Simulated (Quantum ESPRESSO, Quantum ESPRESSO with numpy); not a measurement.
Entries from a set of simulations; values are calculated unless marked as measured.

```
Mg3ZnO4 (ordered alloy, x = 0.25, cubic ordering, run in its primitive cell, cel
1.0
     4.22955    0.00000    0.00000
     0.00000    4.22955    0.00000
     0.00000    0.00000    4.22955
Zn Mg O
1 3 4
Direct
  0.00000 0.00000 0.00000
  0.00000 0.50000 0.50000
  0.50000 0.00000 0.50000
  0.50000 0.50000 0.00000
  0.50000 0.50000 0.50000
  0.50000 0.00000 0.00000
  0.00000 0.50000 0.00000
  0.00000 0.00000 0.50000
# method: DFT PBEsol, scalar-relativistic, plane waves, GBRV ultrasoft pseudopotentials
# program: Quantum ESPRESSO 7.5 and Quantum ESPRESSO with numpy post-processing
# settings of one run: cutoff 45 Ry, 6×6×6 k-mesh, fixed occupations, SCF threshold 1.00e-11 Ry
# cost: 6 runs, 2.5 min in all on 8 MPI ranks of Arm Neoverse N1, shared host (the runs of this entry)
# notes: The structure was built from a prototype and need not be the compound’s stable phase. Semilocal functionals usually give gaps that are too small, and light masses that are too light along with them.
# gap: 2.240 eV, indirect
# valence-band maximum: M
# conduction-band minimum: Γ
# electron masses (mₑ): 0.274, 0.274, 0.274
# hole valleys: 3
# hole masses along [100], from the top branch down (mₑ): 
# hole masses along [111], from the top branch down (mₑ): 0.937
# Seebeck coefficient at 300 K, p-type 1e19 cm⁻³ (x, y, z): 489, 489, 489 µV/K
```

[Launcher and loader lines and one remark on files are left out of these logs.]

[Logs are printed without paths, hosts, clocks, repeated set-up lines and the standing remarks that a program may print on its own settings, such as how far it seeks lower states.]

[Hosts, paths, dates, database ids (printed as entryN), source tags and the programs' standing remarks are cut or masked in the printed files.]
